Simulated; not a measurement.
# Scatterers in a linear Os chain, part 5 of 6

Aim: how strongly do single defects scatter electrons in this chain?

DFT PBE, plane waves, PAW; relaxation of a chain's period (the session's first sound run).

So far, transmission at the energy nearest the Fermi level, one spin: step 5 (transmission between the leads, 14 atoms, spin none, defect HH set into the …) 1.05; step 7 (the open system, 12 atoms, spin none, defect one atom moved sideways, not …) 5.78.

## 9. Relaxation of the scattering region, spin collinear, defect CN placed at the side, bridge site

This step: DFT PBE, plane waves, PAW; relaxation of a junction in a chain, ends held.

System of this step: linear Os chain, CN placed at the side, bridge site. The cell holds 14 atoms: 12 Os, 1 C and 1 N. Cell: a = 7.500 Å, b = 7.500 Å, c = 26.918 Å, α = 90.0°, β = 90.0°, γ = 90.0°. Regions: held atoms, 7 atoms (7 Os); free atoms, 7 atoms (5 Os, 1 C and 1 N). Vacuum lies along a and b. The structure's axis is c.

7 atoms at the defect are free to relax, while 7 stay where the perfect chain has them, so that the ends still repeat as a lead.

input.yaml

```yaml
crystal:
  lattice:
    - [7.5, 0.0, 0.0]
    - [0.0, 7.5, 0.0]
    - [0.0, 0.0, 26.9181297725]
  atoms:
    - { symbol: Os, position: [0.5, 0.5, 0.0] }
    - { symbol: Os, position: [0.5, 0.5, 0.083333333] }
    - { symbol: Os, position: [0.5, 0.5, 0.166666667] }
    - { symbol: Os, position: [0.5, 0.5, 0.25] }
    - { symbol: Os, position: [0.5, 0.5, 0.333333333] }
    - { symbol: Os, position: [0.5, 0.5, 0.416666667] }
    - { symbol: Os, position: [0.5, 0.5, 0.5] }
    - { symbol: Os, position: [0.5, 0.5, 0.583333333] }
    - { symbol: Os, position: [0.5, 0.5, 0.666666667] }
    - { symbol: Os, position: [0.5, 0.5, 0.75] }
    - { symbol: Os, position: [0.5, 0.5, 0.833333333] }
    - { symbol: Os, position: [0.5, 0.5, 0.916666667] }
    - { symbol: C, position: [0.5, 0.721530007, 0.549750856] }
    - { symbol: "N", position: [0.5, 0.877530007, 0.549750856], spin: 0.3 }
magnetization:
  spin_polarized: true
kpoints:
  mp_grid: { grid: [1, 1, 3] }
scf:
  occupations: { method: fermi_dirac, width: 0.05 }
hamiltonian:
  xc: pbe
relax:
  constraints: [{ sites: [0, 1, 2, 3, 9, 10, 11] }]
  f_tol: 0.03
  max_steps: 40
```

Command:

```console
$ dft run input.yaml --threads 4 --pin off --max-ram 8192MiB --backend cpu --events-out ev --progress --plain --runs-dir out
```

Numbers of over 12 decimals in the logs are rounded to 6 here.

The log of the run:

```text
[...]
Crystal: 14 atoms, lattice volume = 1514.145 Å³
Basis set: ecut = 420 eV, 29625 PW (Γ), exchange–correlation on 108×108×360 points (8 copies of the dense FFT grid, shifted against one another)
Bands: 121, of which v1, the nominal top of the filled ones, is band 101 counted from 1 (100 counted from 0)
Symmetry: 2 space group operations
[...]
k-points: 2 of 3 (time reversal used)
[...]
Starting moments: Σ|m| = 0.3 μB on 1 of 14 sites
[...]
SCF iter   1: F=—  HF=-137188.379930 eV  |F-HF|=—  |Δ(HF+E_count)|=         —  Δρ=1.24e-2 (↑1.15e-2 ↓1.24e-2)  dr2=1.28e1  dr2_m=1.97e-2  M=0.124 μB ∫|m|=0.249 μB  β_m=0.30  ethr=3.10e-3  ⟨swp⟩=6.0  Hψ=1782  notcnv=0
[...]
SCF iter  58: F=-137189.998058 eV  HF=-137189.998064 eV  |F-HF|=6.16e-6  |Δ(HF+E_count)|=   9.34e-7  Δρ=1.40e-5 (↑1.40e-5 ↓1.24e-5)  dr2=8.61e-6  dr2_m=1.16e-6  M=-2.035 μB ∫|m|=13.068 μB  ethr=1.12e-8  ⟨swp⟩=2.0  Hψ=1688  notcnv=0
at 13 of the mixer's solves, the last at iteration 34, it left a direction of its history that read negative out of its fit and stepped the other way along it
SCF 1 converged in 58 iterations: F = -137189.998058 eV  dr2 = 8.61e-6
[...]
relax step   1: F+E_penalty+E_count = -137189.99805769 eV  Δ(F+E_penalty+E_count) = +0.000e0 eV  max|allowed force component| = 3.091e0 eV/Å  Δτ_max = 0.0000 Å  (58 SCF iters, dr2 threshold 2.25e-5 eV, accepted)
[...]
Starting moments: Σ|m| = 0.3 μB on 1 of 14 sites; this step starts from the density that it was given
[...]
SCF iter  13: F=-137190.301129 eV  HF=-137190.301165 eV  |F-HF|=3.60e-5  |Δ(HF+E_count)|=   2.00e-5  Δρ=3.29e-5 (↑3.12e-5 ↓3.29e-5)  dr2=4.75e-5  dr2_m=1.07e-5  M=-2.227 μB ∫|m|=13.488 μB  ethr=2.90e-8  ⟨swp⟩=2.0  Hψ=1504  notcnv=0
SCF 2 converged in 13 iterations: F = -137190.301129 eV  dr2 = 4.75e-5
relax step   2: F+E_penalty+E_count = -137190.30112888 eV  Δ(F+E_penalty+E_count) = -3.031e-1 eV  max|allowed force component| = 7.110e-1 eV/Å  Δτ_max = 0.0841 Å  (13 SCF iters, dr2 threshold 1.00e-4 eV, accepted)
[...]
SCF iter  12: F=-137190.468998 eV  HF=-137190.469010 eV  |F-HF|=1.15e-5  |Δ(HF+E_count)|=   6.69e-6  Δρ=2.04e-5 (↑1.40e-5 ↓2.04e-5)  dr2=1.59e-5  dr2_m=2.51e-6  M=-2.346 μB ∫|m|=13.764 μB  ethr=7.63e-9  ⟨swp⟩=1.8  Hψ=1735  notcnv=0
SCF 3 converged in 12 iterations: F = -137190.468998 eV  dr2 = 1.59e-5
relax step   3: F+E_penalty+E_count = -137190.46899810 eV  Δ(F+E_penalty+E_count) = -1.679e-1 eV  max|allowed force component| = 1.093e0 eV/Å  Δτ_max = 0.1950 Å  (12 SCF iters, dr2 threshold 3.16e-5 eV, accepted)
[... from here on, the SCF cycles and remarks between the steps are left out ...]
relax step   4: F+E_penalty+E_count = -137190.77665280 eV  Δ(F+E_penalty+E_count) = -3.077e-1 eV  max|allowed force component| = 1.068e0 eV/Å  Δτ_max = 0.1933 Å  (12 SCF iters, dr2 threshold 7.46e-5 eV, accepted)
relax step   5: F+E_penalty+E_count = -137191.20387653 eV  Δ(F+E_penalty+E_count) = -4.272e-1 eV  max|allowed force component| = 1.009e0 eV/Å  Δτ_max = 0.1950 Å  (8 SCF iters, dr2 threshold 1.00e-4 eV, accepted)
relax step   6: F+E_penalty+E_count = -137191.62511277 eV  Δ(F+E_penalty+E_count) = -4.212e-1 eV  max|allowed force component| = 1.235e0 eV/Å  Δτ_max = 0.1949 Å  (11 SCF iters, dr2 threshold 1.00e-4 eV, accepted)
relax step   7: F+E_penalty+E_count = -137191.96516605 eV  Δ(F+E_penalty+E_count) = -3.401e-1 eV  max|allowed force component| = 1.348e0 eV/Å  Δτ_max = 0.1954 Å  (16 SCF iters, dr2 threshold 1.00e-4 eV, accepted)
relax step   8: F+E_penalty+E_count = -137192.13862596 eV  Δ(F+E_penalty+E_count) = -1.735e-1 eV  max|allowed force component| = 8.329e-1 eV/Å  Δτ_max = 0.1948 Å  (10 SCF iters, dr2 threshold 1.00e-4 eV, accepted)
relax step   9: F+E_penalty+E_count = -137192.26261359 eV  Δ(F+E_penalty+E_count) = -1.240e-1 eV  max|allowed force component| = 4.909e-1 eV/Å  Δτ_max = 0.2000 Å  (15 SCF iters, dr2 threshold 1.00e-4 eV, accepted)
relax step  10: F+E_penalty+E_count = -137192.33907079 eV  Δ(F+E_penalty+E_count) = -7.646e-2 eV  max|allowed force component| = 4.524e-1 eV/Å  Δτ_max = 0.2000 Å  (11 SCF iters, dr2 threshold 8.37e-5 eV, accepted)
relax step  11: F+E_penalty+E_count = -137192.37301650 eV  Δ(F+E_penalty+E_count) = -3.395e-2 eV  max|allowed force component| = 5.459e-1 eV/Å  Δτ_max = 0.1948 Å  (11 SCF iters, dr2 threshold 7.11e-5 eV, accepted)
relax step  12: F+E_penalty+E_count = -137192.39138952 eV  Δ(F+E_penalty+E_count) = -1.837e-2 eV  max|allowed force component| = 3.174e-1 eV/Å  Δτ_max = 0.1464 Å  (18 SCF iters, dr2 threshold 1.00e-4 eV, accepted)
relax step  13: F+E_penalty+E_count = -137192.49094267 eV  Δ(F+E_penalty+E_count) = -9.955e-2 eV  max|allowed force component| = 8.509e-1 eV/Å  Δτ_max = 0.1630 Å  (75 SCF iters, dr2 threshold 3.41e-5 eV, accepted)
relax step  14: F+E_penalty+E_count = -137192.57862993 eV  Δ(F+E_penalty+E_count) = -8.769e-2 eV  max|allowed force component| = 3.172e-1 eV/Å  Δτ_max = 0.1947 Å  (17 SCF iters, dr2 threshold 1.00e-4 eV, accepted)
relax step  15: F+E_penalty+E_count = -137192.62336217 eV  Δ(F+E_penalty+E_count) = -4.473e-2 eV  max|allowed force component| = 4.201e-1 eV/Å  Δτ_max = 0.1942 Å  (19 SCF iters, dr2 threshold 1.40e-5 eV, accepted)
relax step  16: F+E_penalty+E_count = -137192.65425739 eV  Δ(F+E_penalty+E_count) = -3.090e-2 eV  max|allowed force component| = 2.545e-1 eV/Å  Δτ_max = 0.2000 Å  (14 SCF iters, dr2 threshold 2.45e-5 eV, accepted)
relax step  17: F+E_penalty+E_count = -137192.68253043 eV  Δ(F+E_penalty+E_count) = -2.827e-2 eV  max|allowed force component| = 3.821e-1 eV/Å  Δτ_max = 0.1944 Å  (12 SCF iters, dr2 threshold 2.38e-5 eV, accepted)
relax step  18: F+E_penalty+E_count = -137192.71828828 eV  Δ(F+E_penalty+E_count) = -3.576e-2 eV  max|allowed force component| = 4.055e-1 eV/Å  Δτ_max = 0.1969 Å  (13 SCF iters, dr2 threshold 5.36e-5 eV, accepted)
relax step  19: F+E_penalty+E_count = -137192.76415878 eV  Δ(F+E_penalty+E_count) = -4.587e-2 eV  max|allowed force component| = 2.888e-1 eV/Å  Δτ_max = 0.1923 Å  (7 SCF iters, dr2 threshold 1.00e-4 eV, accepted)
relax step  20: F+E_penalty+E_count = -137192.81892794 eV  Δ(F+E_penalty+E_count) = -5.477e-2 eV  max|allowed force component| = 4.153e-1 eV/Å  Δτ_max = 0.1961 Å  (11 SCF iters, dr2 threshold 4.23e-5 eV, accepted)
relax step  21: F+E_penalty+E_count = -137192.87910001 eV  Δ(F+E_penalty+E_count) = -6.017e-2 eV  max|allowed force component| = 5.266e-1 eV/Å  Δτ_max = 0.1951 Å  (10 SCF iters, dr2 threshold 8.75e-5 eV, accepted)
relax step  22: F+E_penalty+E_count = -137192.95169525 eV  Δ(F+E_penalty+E_count) = -7.260e-2 eV  max|allowed force component| = 6.199e-1 eV/Å  Δτ_max = 0.1925 Å  (11 SCF iters, dr2 threshold 1.00e-4 eV, accepted)
relax step  23: F+E_penalty+E_count = -137193.05181979 eV  Δ(F+E_penalty+E_count) = -1.001e-1 eV  max|allowed force component| = 9.385e-1 eV/Å  Δτ_max = 0.1947 Å  (11 SCF iters, dr2 threshold 1.00e-4 eV, accepted)
relax step  24: F+E_penalty+E_count = -137193.15284903 eV  Δ(F+E_penalty+E_count) = -1.010e-1 eV  max|allowed force component| = 1.252e0 eV/Å  Δτ_max = 0.1950 Å  (9 SCF iters, dr2 threshold 1.00e-4 eV, accepted)
relax step  25: F+E_penalty+E_count = -137193.26969520 eV  Δ(F+E_penalty+E_count) = -1.168e-1 eV  max|allowed force component| = 1.309e0 eV/Å  Δτ_max = 0.1951 Å  (11 SCF iters, dr2 threshold 1.00e-4 eV, accepted)
relax step  26: F+E_penalty+E_count = -137193.41209251 eV  Δ(F+E_penalty+E_count) = -1.424e-1 eV  max|allowed force component| = 1.252e0 eV/Å  Δτ_max = 0.1929 Å  (10 SCF iters, dr2 threshold 1.00e-4 eV, accepted)
relax step  27: F+E_penalty+E_count = -137193.59655762 eV  Δ(F+E_penalty+E_count) = -1.845e-1 eV  max|allowed force component| = 1.223e0 eV/Å  Δτ_max = 0.1991 Å  (10 SCF iters, dr2 threshold 1.00e-4 eV, accepted)
relax step  28: F+E_penalty+E_count = -137193.82435854 eV  Δ(F+E_penalty+E_count) = -2.278e-1 eV  max|allowed force component| = 1.208e0 eV/Å  Δτ_max = 0.1949 Å  (11 SCF iters, dr2 threshold 1.00e-4 eV, accepted)
relax step  29: F+E_penalty+E_count = -137194.09871570 eV  Δ(F+E_penalty+E_count) = -2.744e-1 eV  max|allowed force component| = 1.198e0 eV/Å  Δτ_max = 0.1948 Å  (10 SCF iters, dr2 threshold 1.00e-4 eV, accepted)
relax step  30: F+E_penalty+E_count = -137194.40233667 eV  Δ(F+E_penalty+E_count) = -3.036e-1 eV  max|allowed force component| = 1.125e0 eV/Å  Δτ_max = 0.1947 Å  (15 SCF iters, dr2 threshold 1.00e-4 eV, accepted)
relax step  31: F+E_penalty+E_count = -137194.71065966 eV  Δ(F+E_penalty+E_count) = -3.083e-1 eV  max|allowed force component| = 9.959e-1 eV/Å  Δτ_max = 0.1992 Å  (11 SCF iters, dr2 threshold 1.00e-4 eV, accepted)
relax step  32: F+E_penalty+E_count = -137194.95601019 eV  Δ(F+E_penalty+E_count) = -2.454e-1 eV  max|allowed force component| = 7.608e-1 eV/Å  Δτ_max = 0.1948 Å  (9 SCF iters, dr2 threshold 1.00e-4 eV, accepted)
relax step  33: F+E_penalty+E_count = -137195.16417598 eV  Δ(F+E_penalty+E_count) = -2.082e-1 eV  max|allowed force component| = 6.987e-1 eV/Å  Δτ_max = 0.1950 Å  (7 SCF iters, dr2 threshold 1.00e-4 eV, accepted)
relax step  34: F+E_penalty+E_count = -137195.28286059 eV  Δ(F+E_penalty+E_count) = -1.187e-1 eV  max|allowed force component| = 3.640e-1 eV/Å  Δτ_max = 0.1948 Å  (16 SCF iters, dr2 threshold 1.00e-4 eV, accepted)
relax step  35: F+E_penalty+E_count = -137195.32410823 eV  Δ(F+E_penalty+E_count) = -4.125e-2 eV  max|allowed force component| = 3.589e-1 eV/Å  Δτ_max = 0.2000 Å  (9 SCF iters, dr2 threshold 3.60e-5 eV, accepted)
relax step  36: F+E_penalty+E_count = -137195.33693789 eV  Δ(F+E_penalty+E_count) = -1.283e-2 eV  max|allowed force component| = 2.908e-1 eV/Å  Δτ_max = 0.1913 Å  (10 SCF iters, dr2 threshold 3.50e-5 eV, accepted)
relax step  37: F+E_penalty+E_count = -137195.34372365 eV  Δ(F+E_penalty+E_count) = -6.786e-3 eV  max|allowed force component| = 1.533e-1 eV/Å  Δτ_max = 0.0663 Å  (11 SCF iters, dr2 threshold 5.55e-5 eV, accepted)
relax step  38: F+E_penalty+E_count = -137195.34473260 eV  Δ(F+E_penalty+E_count) = -1.009e-3 eV  max|allowed force component| = 2.578e-2 eV/Å  Δτ_max = 0.0226 Å  (12 SCF iters, dr2 threshold 6.53e-6 eV, accepted)
[...]
SCF iter   8: F=-137195.344737 eV  HF=-137195.344737 eV  |F-HF|=4.77e-8  |Δ(HF+E_count)|=   3.52e-7  Δρ=1.15e-6 (↑1.15e-6 ↓7.80e-7)  dr2=6.04e-8  dr2_m=6.62e-9  M=-1.579 μB ∫|m|=11.548 μB  ethr=2.38e-11  ⟨swp⟩=2.0  Hψ=1872  notcnv=0
SCF 39 converged in 8 iterations: F = -137195.344737 eV  dr2 = 6.04e-8
relax step  39: F+E_penalty+E_count = -137195.34473731 eV  Δ(F+E_penalty+E_count) = -4.711e-6 eV  max|allowed force component| = 2.854e-2 eV/Å  Δτ_max = 0.0000 Å  (8 SCF iters, accepted)
NSCF: frozen V_eff on 2 k-points
the band table was solved once a step of the walk had ended and its energy, with any forces and stress, was formed, with the checks that follow a solve (2093 applications of the Hamiltonian). They found nothing against the state; the energy, forces and stress were not computed again (output.eigenvalues in the input reference)
SCF converged after 8 iterations
Magnetization: -1.5786 μB (99.7107 up, 101.2893 down)
Absolute magnetization: 11.5498 μB (∫|ρ↑−ρ↓|, with the PAW one-centre terms)
[...]
Per-site moments (μB) at R_I (Å): [(-0.906862, 0.925311), (0.826356, 0.925311), (0.433127, 0.925311), (-0.649808, 0.925311), (0.198996, 0.930547), (0.495609, 0.930547), (-0.345087, 0.925627), (-0.435173, 0.770895), (-0.611402, 0.776324), (-0.290684, 0.916387), (1.014755, 0.925311), (-0.223219, 0.925311), (-0.000148934, 0.505567), (0.000694331, 0.505567)]
Free energy (F): -137195.344737 eV
[...]
Internal energy: -137195.229996 eV  (E = F + TS)
E sigma→0 (E₀):  -137195.287367 eV
Entropy (-TS):   -0.114741 eV (-8.196 meV/atom)
Fermi energy:    -1.333020 eV
[...]
--- Forces (eV/Å), atoms counted from 1 ---
  atom   1  Os     0.00000000     0.30538233    -1.28028489
  atom   2  Os     0.00000000    -0.26083698     1.29290741
  atom   3  Os     0.00000000     0.70877284    -0.30175862
  atom   4  Os     0.00000000    -0.55244808     1.06777216
  atom   5  Os     0.00000000    -0.00634049     0.00744512
  atom   6  Os     0.00000000    -0.00937823    -0.01271893
  atom   7  Os     0.00000000     0.01596217    -0.01011503
  atom   8  Os     0.00000000    -0.02075876     0.00743291
  atom   9  Os     0.00000000     0.01532627     0.01635635
  atom  10  Os     0.00000000    -0.68864231    -1.86496008
  atom  11  Os     0.00000000     0.84128649     0.70159007
  atom  12  Os     0.00000000    -0.35406559     0.41162072
  atom  13  C      0.00000000     0.01345177    -0.00677587
  atom  14  N      0.00000000    -0.00775570    -0.02853986
  max |Σ_I F_I| component: 4.43e-5 eV/Å
--- Band table (eV) ---
  k-point 0 ↑: bands = [... 97 lower, -1.6222, -1.6122, -1.4003, -1.2256, -1.1687, -1.0259, -0.9722, -0.9188, ... 16 higher]
  k-point 1 ↑: bands = [... 97 lower, -1.6975, -1.6182, -1.3469, -1.1525, -1.0759, -1.0231, -1.0056, -0.9755, ... 16 higher]
  k-point 0 ↓: bands = [... 97 lower, -1.7421, -1.6702, -1.6060, -1.5225, -1.2981, -1.2280, -1.0409, -0.9692, ... 16 higher]
  k-point 1 ↓: bands = [... 97 lower, -1.7433, -1.6643, -1.6399, -1.4043, -1.3048, -1.1923, -1.0416, -0.9685, ... 16 higher]
--- Relaxed structure (39 steps of the walk, 39 accepted, 0 SCFs on fresh bases) ---
  F+E_penalty+E_count = -137195.34473731 eV   max|allowed force component| = 2.854e-2 eV/Å
  atoms:
    - { symbol: Os, position: [0.5, 0.5, 0.0] }
    - { symbol: Os, position: [0.5, 0.5, 0.083333333] }
    - { symbol: Os, position: [0.5, 0.5, 0.166666667] }
    - { symbol: Os, position: [0.5, 0.5, 0.25] }
    - { symbol: Os, position: [0.5, 0.729154, 0.305567] }
    - { symbol: Os, position: [0.5, 0.600180, 0.381276] }
    - { symbol: Os, position: [0.5, 0.754150, 0.453584] }
    - { symbol: Os, position: [0.5, 0.561267, 0.517311] }
    - { symbol: Os, position: [0.5, 0.723005, 0.695682] }
    - { symbol: Os, position: [0.5, 0.5, 0.75] }
    - { symbol: Os, position: [0.5, 0.5, 0.833333] }
    - { symbol: Os, position: [0.5, 0.5, 0.916666667] }
    - { symbol: C, position: [0.5, 0.638645, 0.583305] }
    - { symbol: N, position: [0.5, 0.692627, 0.626280] }
```

Run time: 33 min. Hardware: 4 threads of Arm Neoverse V1, shared host; peak memory 3.9 GiB; 1.7 h of CPU time.

The steps of the relaxation (22 of 39):

```csv
step,energy less that of the first step (eV),largest force component (eV/Å)
1,0.0000,3.0909
3,-0.4709,1.0925
5,-1.2058,1.0087
6,-1.6271,1.2350
8,-2.1406,0.8329
10,-2.3410,0.4524
12,-2.3933,0.3174
14,-2.5806,0.3172
15,-2.6253,0.4201
17,-2.6845,0.3821
19,-2.7661,0.2888
21,-2.8810,0.5266
23,-3.0538,0.9385
25,-3.2716,1.3091
26,-3.4140,1.2521
28,-3.8263,1.2080
30,-4.4043,1.1248
32,-4.9580,0.7608
34,-5.2848,0.3640
35,-5.3261,0.3589
37,-5.3457,0.1533
39,-5.3467,0.0285
```

Forces are held to the 2 operations that the run works with; a distortion that breaks them can't arise in this run.

The atoms that moved most (Å):

```csv
atom,dx,dy,dz,length
N14,0.000,-1.387,2.060,2.483
Os7,0.000,1.906,-1.249,2.279
Os5,0.000,1.719,-0.747,1.874
Os9,0.000,1.673,0.781,1.846
Os8,0.000,0.459,-1.777,1.836
Os6,0.000,0.751,-0.953,1.213
C13,0.000,-0.622,0.903,1.096
```

Final coordinates:

```cif
data_structure
_symmetry_space_group_name_H-M 'P 1'
_symmetry_Int_Tables_number 1
_cell_length_a 7.5000
_cell_length_b 7.5000
_cell_length_c 26.9181
_cell_angle_alpha 90.000
_cell_angle_beta 90.000
_cell_angle_gamma 90.000
_cell_volume 1514.14
loop_
_atom_site_label
_atom_site_type_symbol
_atom_site_fract_x
_atom_site_fract_y
_atom_site_fract_z
_atom_site_occupancy
Os1 Os 0.50000 0.50000 0.00000 1
Os2 Os 0.50000 0.50000 0.08333 1
Os3 Os 0.50000 0.50000 0.16667 1
Os4 Os 0.50000 0.50000 0.25000 1
Os5 Os 0.50000 0.72915 0.30557 1
Os6 Os 0.50000 0.60018 0.38128 1
Os7 Os 0.50000 0.75415 0.45358 1
Os8 Os 0.50000 0.56127 0.51731 1
Os9 Os 0.50000 0.72301 0.69568 1
Os10 Os 0.50000 0.50000 0.75000 1
Os11 Os 0.50000 0.50000 0.83333 1
Os12 Os 0.50000 0.50000 0.91667 1
C13 C 0.50000 0.63865 0.58331 1
N14 N 0.50000 0.69263 0.62628 1
```

This step gave:

- energy at zero smearing: -137195.2874 eV
- total moment: -1.579 μB
- absolute moment: 11.55 μB

Site moment by atom:

```csv
atom,site moment (μB)
Os1,-0.91
Os2,0.83
Os3,0.43
Os4,-0.65
Os5,0.20
Os6,0.50
Os7,-0.35
Os8,-0.44
Os9,-0.61
Os10,-0.29
Os11,1.01
Os12,-0.22
C13,0.00
N14,0.00
```

The largest force component on a free atom ends at 0.029 eV/Å, under the limit of 0.03. C ends nearest to N at 1.23 Å and Os at 1.87 Å. 5 atoms of the wire itself, hydrogen apart, moved by over 0.45 Å, up to 2.28 Å.

[end of part 5 of 6]

[Logs are printed without paths, hosts, clocks, repeated set-up lines and the standing remarks that a program may print on its own settings, such as how far it seeks lower states.]

[Hosts, paths, dates, database ids (printed as entryN), source tags and the programs' standing remarks are cut or masked in the printed files.]
